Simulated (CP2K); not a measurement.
# Inner-shell spectrum of hexafluoropropene

Wanted: line positions and strengths at the F K edge of hexafluoropropene.

Program: CP2K 2026.2. Level of theory: linear-response TDDFT with core-valence separation, all-electron GAPW. Results are calculated unless marked as measured.

Report form: the programs' logs are mostly left out.

## 1. Starting point

Bond lengths: F1–C2 1.350 Å, C2–F3 1.348 Å, C2–C4 1.333 Å, C4–F5 1.356 Å, C4–C6 1.483 Å, C6–F7 1.359 Å, C6–F8 1.357 Å, C6–F9 1.359 Å. Angles: F1–C2–F3 119.3°, F1–C2–C4 119.5°, F3–C2–C4 121.2°, C2–C4–F5 117.8°, C2–C4–C6 123.8°, F5–C4–C6 118.5°, C4–C6–F7 111.4°, C4–C6–F8 114.2°, C4–C6–F9 111.4°, F7–C6–F8 106.4°, F7–C6–F9 106.5°, F8–C6–F9 106.4°.

## 2. Relaxing the start structure

The start structure is a rough guess, built from the bonding pattern.

Input file run.inp:

```
&GLOBAL
  PROJECT mol
  RUN_TYPE GEO_OPT
  PRINT_LEVEL LOW
  PREFERRED_DIAG_LIBRARY SCALAPACK
&END GLOBAL
&MOTION
  &GEO_OPT
    OPTIMIZER BFGS
    MAX_ITER 60
    MAX_FORCE 6.0E-4
    MAX_DR 6.0E-3
    RMS_DR 3.0E-3
  &END GEO_OPT
&END MOTION
&FORCE_EVAL
  &DFT
    BASIS_SET_FILE_NAME BASIS_MOLOPT_UZH
    POTENTIAL_FILE_NAME POTENTIAL_UZH
    CHARGE 0
    &MGRID
      CUTOFF 320
      REL_CUTOFF 40
    &END MGRID
    &SCF
      EPS_SCF 1.0E-6
      MAX_SCF 60
    &END SCF
    &XC
      &XC_FUNCTIONAL PBE
      &END XC_FUNCTIONAL
    &END XC
  &END DFT
  &SUBSYS
    &CELL
      ABC 12 12 12
      PERIODIC XYZ
    &END CELL
    &TOPOLOGY
      &CENTER_COORDINATES
      &END CENTER_COORDINATES
    &END TOPOLOGY
    &COORD
      F     2.453900   -0.320600    0.785600
      C     1.344000    0.236200    0.255900
      F     1.409800    1.482400   -0.254500
      C     0.203500   -0.454100    0.246200
      F     0.215200   -1.701700    0.777700
      C    -1.068900    0.064700   -0.310500
      F    -2.045500    0.099100    0.633600
      F    -0.982500    1.320000   -0.819200
      F    -1.529600   -0.726000   -1.314700
    &END COORD
    &KIND F
      BASIS_SET TZV2P-MOLOPT-PBE-GTH-q7
      POTENTIAL GTH-PBE-q7
    &END KIND
    &KIND C
      BASIS_SET TZV2P-MOLOPT-PBE-GTH-q4
      POTENTIAL GTH-PBE-q4
    &END KIND
  &END SUBSYS
&END FORCE_EVAL
```

Run with:

```sh
$ OMP_NUM_THREADS=2 cp2k.psmp -i run.inp -o run.out
```

Elapsed: 6.4 min, on 2 threads of Arm Neoverse V1, shared host; peak memory 1 GiB; 11 min of CPU time.

The optimisation converged. Bond lengths (Å): F1–C2 1.324, C2–F3 1.323, C2–C4 1.339, C4–F5 1.357, C4–C6 1.498, C6–F7 1.369, C6–F8 1.365, C6–F9 1.370.

## 3. F K edge, PBEh(45%), aug-cc-pVDZ

One atom of each bonding pattern is excited: F1 (bonded to C), F5 (bonded to C) and F7 (bonded to C), counted 2 times. In this conformer some atoms with the same bonds differ in their surroundings; their lines aren't computed.

Input file run.inp:

```
&GLOBAL
  PROJECT mol
  RUN_TYPE ENERGY
  PRINT_LEVEL LOW
  PREFERRED_DIAG_LIBRARY SCALAPACK
&END GLOBAL
&FORCE_EVAL
  &DFT
    BASIS_SET_FILE_NAME EMSL_BASIS_SETS
    POTENTIAL_FILE_NAME POTENTIAL
    AUTO_BASIS RI_XAS MEDIUM
    CHARGE 0
    &MGRID
      CUTOFF 300
      REL_CUTOFF 50
      NGRIDS 5
    &END MGRID
    &QS
      METHOD GAPW
    &END QS
    &POISSON
      PERIODIC NONE
      PSOLVER WAVELET
    &END POISSON
    &SCF
      SCF_GUESS ATOMIC
      EPS_SCF 1.0E-07
      MAX_SCF 60
    &END SCF
    &XC
      &XC_FUNCTIONAL
        &HYB_GGA_XC_PBEH
          _BETA 0.45
        &END HYB_GGA_XC_PBEH
      &END XC_FUNCTIONAL
      &HF
        FRACTION 0.45
        &MEMORY
          MAX_MEMORY 6000
        &END MEMORY
      &END HF
    &END XC
    &XAS_TDP
      &DONOR_STATES
        DEFINE_EXCITED BY_INDEX
        ATOM_LIST 1 5 7
        STATE_TYPES 1s 1s 1s
        N_SEARCH 9
        LOCALIZE
      &END DONOR_STATES
      TAMM_DANCOFF T
      N_EXCITED 30
      GRID F 150 200
      &KERNEL
        RI_REGION 3
        &XC_FUNCTIONAL
          &HYB_GGA_XC_PBEH
            _BETA 0.45
          &END HYB_GGA_XC_PBEH
        &END XC_FUNCTIONAL
        &EXACT_EXCHANGE
          FRACTION 0.45
        &END EXACT_EXCHANGE
      &END KERNEL
    &END XAS_TDP
    &LOCALIZE
    &END LOCALIZE
  &END DFT
  &SUBSYS
    &CELL
      ABC 13 13 13
      PERIODIC NONE
    &END CELL
    &TOPOLOGY
      &CENTER_COORDINATES
      &END CENTER_COORDINATES
    &END TOPOLOGY
    &COORD
      F     2.472052   -0.269989    0.749948
      C     1.354939    0.244876    0.260283
      F     1.528490    1.477618   -0.188018
      C     0.198342   -0.428471    0.237376
      F     0.155507   -1.686335    0.745932
      C    -1.104219    0.059223   -0.317856
      F    -2.065961    0.087990    0.655658
      F    -1.003960    1.312757   -0.847854
      F    -1.535189   -0.797668   -1.295470
    &END COORD
    &KIND F
      BASIS_SET aug-cc-pVDZ
      POTENTIAL ALL
    &END KIND
    &KIND C
      BASIS_SET aug-cc-pVDZ
      POTENTIAL ALL
    &END KIND
  &END SUBSYS
&END FORCE_EVAL
```

The job ended after 87 s (2 threads; peak memory 2.1 GiB).

207 basis functions. The leading line of an atom is its first one with 35 % of the strongest within 2.5 eV of its lowest line over the strength cut. The first lines with a strength over 0.0015, states within 0.01 eV together:

| atom | energy (eV) | states | strength, one atom |
| --- | --- | --- | --- |
| F1 (bonded to C) | 684.04 | 1 | 0.0110 |
|  | 684.30 | 1 | 0.0300 |
|  | 686.25 | 1 | 0.0053 |
|  | 687.11 | 1 | 0.0156 |
|  | 687.72 | 1 | 0.0016 |
|  | 689.15 | 1 | 0.0018 |
|  | 690.50 | 1 | 0.0024 |
| F5 (bonded to C) | 682.75 | 1 | 0.0354 |
|  | 683.90 | 1 | 0.0063 |
|  | 685.92 | 1 | 0.0041 |
|  | 686.81 | 1 | 0.0023 |
|  | 687.20 | 2 | 0.0045 |
|  | 688.02 | 1 | 0.0042 |
|  | 688.31 | 1 | 0.0032 |
| F7 (bonded to C), 2 alike | 683.47 | 1 | 0.0294 |
|  | 685.21 | 1 | 0.0063 |
|  | 685.88 | 1 | 0.0024 |
|  | 686.27 | 1 | 0.0171 |
|  | 686.72 | 1 | 0.0035 |
|  | 687.85 | 1 | 0.0022 |
|  | 689.02 | 1 | 0.0024 |

On this uncorrected scale the thresholds (GW2X ionisation energy less its shift, from the run below) lie at F1 688.2, F5 687.5 and F7 687.4 eV; lines above them are discretised continuum.

Broadened with Gaussians of full width 0.5 eV, alike atoms added (oscillator strength per eV; rows of zeros left out):

| E (eV) | sum | F1 | F5 | F7 |
| --- | --- | --- | --- | --- |
| 682.25 | 0.004 | 0.000 | 0.004 | 0.000 |
| 682.50 | 0.033 | 0.000 | 0.033 | 0.000 |
| 682.75 | 0.067 | 0.000 | 0.066 | 0.000 |
| 683.00 | 0.043 | 0.000 | 0.033 | 0.009 |
| 683.25 | 0.068 | 0.000 | 0.004 | 0.064 |
| 683.50 | 0.113 | 0.001 | 0.002 | 0.110 |
| 683.75 | 0.066 | 0.010 | 0.009 | 0.047 |
| 684.00 | 0.057 | 0.041 | 0.011 | 0.005 |
| 684.25 | 0.071 | 0.067 | 0.003 | 0.000 |
| 684.50 | 0.038 | 0.038 | 0.000 | 0.000 |
| 684.75 | 0.008 | 0.006 | 0.000 | 0.002 |
| 685.00 | 0.015 | 0.000 | 0.000 | 0.015 |
| 685.25 | 0.023 | 0.000 | 0.000 | 0.023 |
| 685.50 | 0.012 | 0.000 | 0.001 | 0.011 |
| 685.75 | 0.018 | 0.001 | 0.006 | 0.011 |
| 686.00 | 0.048 | 0.005 | 0.007 | 0.036 |
| 686.25 | 0.079 | 0.010 | 0.002 | 0.067 |
| 686.50 | 0.051 | 0.005 | 0.002 | 0.044 |
| 686.75 | 0.031 | 0.007 | 0.005 | 0.019 |
| 687.00 | 0.043 | 0.025 | 0.008 | 0.009 |
| 687.25 | 0.041 | 0.024 | 0.009 | 0.008 |
| 687.50 | 0.020 | 0.008 | 0.004 | 0.009 |
| 687.75 | 0.022 | 0.004 | 0.006 | 0.012 |
| 688.00 | 0.027 | 0.002 | 0.012 | 0.013 |
| 688.25 | 0.021 | 0.001 | 0.011 | 0.009 |
| 688.50 | 0.011 | 0.001 | 0.005 | 0.005 |
| 688.75 | 0.011 | 0.001 | 0.003 | 0.007 |
| 689.00 | 0.022 | 0.004 | 0.005 | 0.013 |
| 689.25 | 0.024 | 0.005 | 0.006 | 0.013 |
| 689.50 | 0.019 | 0.003 | 0.006 | 0.010 |
| 689.75 | 0.011 | 0.001 | 0.004 | 0.006 |
| 690.00 | 0.012 | 0.001 | 0.005 | 0.006 |
| 690.25 | 0.023 | 0.003 | 0.007 | 0.013 |
| 690.50 | 0.036 | 0.006 | 0.009 | 0.022 |
| 690.75 | 0.028 | 0.006 | 0.006 | 0.016 |
| 691.00 | 0.039 | 0.013 | 0.007 | 0.019 |
| 691.25 | 0.050 | 0.015 | 0.010 | 0.024 |
| 691.50 | 0.036 | 0.008 | 0.013 | 0.015 |
| 691.75 | 0.023 | 0.004 | 0.012 | 0.007 |
| 692.00 | 0.013 | 0.003 | 0.008 | 0.002 |
| 692.25 | 0.018 | 0.008 | 0.006 | 0.003 |
| 692.50 | 0.026 | 0.014 | 0.004 | 0.008 |
| 692.75 | 0.028 | 0.010 | 0.003 | 0.015 |
| 693.00 | 0.022 | 0.005 | 0.002 | 0.015 |
| 693.25 | 0.015 | 0.003 | 0.001 | 0.010 |
| 693.50 | 0.012 | 0.002 | 0.001 | 0.009 |

## 4. GW2X correction, F K edge

Changed: GW2X switched on. The orbitals of the earlier run with this functional and basis are copied in, so most of the SCF is skipped.

Changes to run.inp since step 3:

```diff
@@ -25,3 +25,3 @@
     &SCF
-      SCF_GUESS ATOMIC
+      SCF_GUESS RESTART
       EPS_SCF 1.0E-07
@@ -64,2 +64,4 @@
       &END KERNEL
+      &GW2X
+      &END GW2X
     &END XAS_TDP
```

Wall time 38 s (2 threads); peak memory 2.3 GiB.

The closing ENERGY line (-710.237 Ha) differs from the SCF total energy (-712.733 Ha); it is printed after the GW2X step and isn't used here.

Against PBEh(45%) in aug-cc-pVDZ, the leading lines move by +6.52 eV (F1, to 690.56), +6.44 eV (F5, to 689.19) and +6.48 eV (F7, to 689.95).

| atom | GW2X shift (eV) | core ionisation energy (eV) | leading line (eV) | term value (eV) |
| --- | --- | --- | --- | --- |
| F1 | 6.52 | 694.75 | 690.56 | 4.19 |
| F5 | 6.44 | 693.97 | 689.19 | 4.78 |
| F7 | 6.47 | 693.92 | 689.95 | 3.97 |

## 5. Another functional, F K edge

Changed: functional from PBEh(45%) to PBE.

Changes to run.inp since step 3:

```diff
@@ -31,12 +31,5 @@
       &XC_FUNCTIONAL
-        &HYB_GGA_XC_PBEH
-          _BETA 0.45
-        &END HYB_GGA_XC_PBEH
+        &PBE
+        &END PBE
       &END XC_FUNCTIONAL
-      &HF
-        FRACTION 0.45
-        &MEMORY
-          MAX_MEMORY 6000
-        &END MEMORY
-      &END HF
     &END XC
@@ -56,9 +49,5 @@
         &XC_FUNCTIONAL
-          &HYB_GGA_XC_PBEH
-            _BETA 0.45
-          &END HYB_GGA_XC_PBEH
+          &PBE
+          &END PBE
         &END XC_FUNCTIONAL
-        &EXACT_EXCHANGE
-          FRACTION 0.45
-        &END EXACT_EXCHANGE
       &END KERNEL
```

It took 56 s on 2 threads; peak memory 1.2 GiB.

Against PBEh(45%) in aug-cc-pVDZ, the leading lines move by -22.77 eV (F1, to 661.27), -22.18 eV (F5, to 660.57) and -23.04 eV (F7, to 660.43); the strength of F1's goes from 0.0110 to 0.0066. The next line of F1 over the strength cut lies 0.74 eV higher, against 0.26.

## 6. Another basis, F K edge

Changed: basis from aug-cc-pVDZ to pc-2.

Changes to run.inp since step 3:

```diff
@@ -89,3 +89,3 @@
     &KIND F
-      BASIS_SET aug-cc-pVDZ
+      BASIS_SET pc-2
       POTENTIAL ALL
@@ -93,3 +93,3 @@
     &KIND C
-      BASIS_SET aug-cc-pVDZ
+      BASIS_SET pc-2
       POTENTIAL ALL
```

The job ended after 2 min (2 threads; peak memory 3.4 GiB; 3.6 min of CPU time).

Against PBEh(45%) in aug-cc-pVDZ, the leading lines move by -0.70 eV (F5, to 682.05) and -0.68 eV (F7, to 682.79); the strength of F5's goes from 0.0354 to 0.0371. For F1 the rule picks another line of the list in the two runs, so no shift is given. The next line of F5 over the strength cut lies 1.09 eV higher, against 1.15.

| atom | energy (eV) | states | strength, one atom |
| --- | --- | --- | --- |
| F1 (bonded to C) | 683.31 | 1 | 0.0112 |
|  | 683.69 | 1 | 0.0338 |
|  | 686.07 | 1 | 0.0072 |
|  | 688.13 | 1 | 0.0175 |
| F5 (bonded to C) | 682.05 | 1 | 0.0371 |
|  | 683.14 | 1 | 0.0064 |
|  | 686.89 | 1 | 0.0028 |
|  | 687.58 | 1 | 0.0087 |
| F7 (bonded to C), 2 alike | 682.79 | 1 | 0.0300 |
|  | 684.58 | 1 | 0.0078 |
|  | 685.72 | 1 | 0.0166 |
|  | 687.36 | 1 | 0.0089 |

## 7. Another input, F K edge

In this try the input is made faulty on purpose, to show what that does.

Changes to run.inp since step 3:

```diff
@@ -25,3 +25,3 @@
     &SCF
-      SCF_GUESS ATOMIC
+      SCF_GUESS RESTART
       EPS_SCF 1.0E-07
@@ -48,3 +48,2 @@
         N_SEARCH 9
-        LOCALIZE
       &END DONOR_STATES
@@ -65,4 +64,2 @@
     &END XAS_TDP
-    &LOCALIZE
-    &END LOCALIZE
   &END DFT
```

Run time: 34 s. Hardware: 2 threads; peak memory 2.1 GiB; 63 s of CPU time.

The input has a fault: the core orbitals of equivalent atoms are not localised. Against PBEh(45%) in aug-cc-pVDZ, the leading lines move by 0.00 eV (F1, to 684.04), 0.00 eV (F5, to 682.75) and +0.01 eV (F7, to 683.48).

The donor orbital has only 100 % of its charge on the excited atom.

| atom | energy (eV) | states | strength, one atom |
| --- | --- | --- | --- |
| F1 (bonded to C) | 684.04 | 1 | 0.0110 |
|  | 684.30 | 1 | 0.0301 |
|  | 686.25 | 1 | 0.0053 |
|  | 687.11 | 1 | 0.0156 |
| F5 (bonded to C) | 682.75 | 1 | 0.0354 |
|  | 683.90 | 1 | 0.0063 |
|  | 685.92 | 1 | 0.0041 |
|  | 686.81 | 1 | 0.0023 |
| F7 (bonded to C), 2 alike | 683.48 | 1 | 0.0288 |
|  | 685.21 | 1 | 0.0059 |
|  | 685.88 | 1 | 0.0025 |
|  | 686.28 | 1 | 0.0168 |

## 8. The F K edge level by level

| level | exact exchange (%) | F1 (eV) | F5 (eV) | F7 (eV) |
| --- | --- | --- | --- | --- |
| PBE | 0 | 661.27 | 660.57 | 660.43 |
| PBEh(45%) | 45 | 684.04 | 682.75 | 683.47 |
| PBEh(45%) + GW2X | 45 | 690.56 | 689.19 | 689.95 |

Leading lines.

## 9. Summary of results

| Property | Result |
| --- | --- |
| F 1s ionisation energy, PBEh(45%) + GW2X | F1 694.75, F5 693.97 and F7 693.92 eV |
| F K edge, leading lines, PBEh(45%) + GW2X | F1 690.56 eV, F5 689.19 eV and F7 689.95 eV |

**Reading.** At the F K edge the leading line of F1 moves from 661.3 eV (PBE) to 684.0 eV (PBEh(45%)); with GW2X it lies at 690.6 eV (PBEh(45%)). At PBEh(45%) + GW2X the leading lines run from F5 (bonded to C) to F1 (bonded to C) over 1.37 eV. Lines are vertical, at one geometry, with no vibrational structure. GW2X ionisation energies and lines can be off by 1 to 2 eV either way, and a good line position may hide errors that cancel. Atoms with the same bonds but other surroundings in this conformer are left out. These values hold no scalar relativity, about 0.7 eV for F 1s. Rydberg lines, and the discretised continuum above threshold, depend on the basis and the box.

[Logs are printed without paths, hosts, clocks, repeated set-up lines and the standing remarks that a program may print on its own settings, such as how far it seeks lower states.]

[Hosts, paths, dates, database ids (printed as entryN), source tags and the programs' standing remarks are cut or masked in the printed files.]
